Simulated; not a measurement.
Records of electronic-structure calculations.

```xyz
9
Lattice="3.890 0.000 0.000 0.000 5.501 0.000 0.000 0.000 22.501" Properties=species:S:1:pos:R:3 subject="Simulated STM of Pd(110) with every second atom of each close-packed row removed" method="plane-wave DFT, PBE-D3(BJ), built-in PAW; Tersoff-Hamann images (and 1 further level or step)" program="unnamed code" settings_of_one_run="cutoff 420 eV, 16×12×1 k-mesh, Fermi-Dirac occupations, smearing width 0.05 eV, surface Pd(110) with every second atom of each close-packed row removed, biases (-0.2, -0.7, -1.5, 0.2, 0.7, 1.5) V, heights (2.5, 4) Å" cost="4 runs, 1.9 min in all on 4 threads of AMD EPYC 9R45 (Zen 5), shared host (the runs of this entry)" notes="The program’s warnings: xc potential rough in thin density. The in-plane cell was held at the value typed in, not relaxed. Spin-orbit coupling is left out, which matters for the bands of elements this heavy." work_function="4.69 eV" filled_states_sample_bias_minus_0p2_v_setpoint_the_mean_density_at_2p5_a="corrugation 1.4 Å, highest over Pd" filled_states_sample_bias_minus_0p2_v_setpoint_the_mean_density_at_4_a="corrugation 0.85 Å, highest over Pd" filled_states_sample_bias_minus_0p7_v_setpoint_the_mean_density_at_2p5_a="corrugation 1.1 Å, highest over Pd" filled_states_sample_bias_minus_0p7_v_setpoint_the_mean_density_at_4_a="corrugation 0.60 Å, highest over Pd" filled_states_sample_bias_minus_1p5_v_setpoint_the_mean_density_at_2p5_a="corrugation 1.0 Å, highest over Pd" filled_states_sample_bias_minus_1p5_v_setpoint_the_mean_density_at_4_a="corrugation 0.56 Å, highest over Pd" empty_states_sample_bias_plus_0p2_v_setpoint_the_mean_density_at_2p5_a="corrugation 1.3 Å, highest over Pd" empty_states_sample_bias_plus_0p2_v_setpoint_the_mean_density_at_4_a="corrugation 0.89 Å, highest over Pd" empty_states_sample_bias_plus_0p7_v_setpoint_the_mean_density_at_2p5_a="corrugation 1.2 Å, highest over Pd" empty_states_sample_bias_plus_0p7_v_setpoint_the_mean_density_at_4_a="corrugation 0.58 Å, highest over Pd" empty_states_sample_bias_plus_1p5_v_setpoint_the_mean_density_at_2p5_a="corrugation 1.2 Å, highest over Pd" empty_states_sample_bias_plus_1p5_v_setpoint_the_mean_density_at_4_a="corrugation 0.60 Å, highest over Pd"
Pd    0.000    0.000    8.500
Pd    0.000    2.751    8.500
Pd    1.945    1.375    9.875
Pd    1.945    4.126    9.875
Pd    0.000    0.000   11.209
Pd    0.000    2.751   11.343
Pd    1.945    1.400   12.678
Pd    1.945    4.101   12.678
Pd    0.000    0.000   13.864
```

[Logs are printed without paths, hosts, clocks, repeated set-up lines and the standing remarks that a program may print on its own settings, such as how far it seeks lower states.]

[Hosts, paths, dates, database ids (printed as entryN), source tags and the programs' standing remarks are cut or masked in the printed files.]
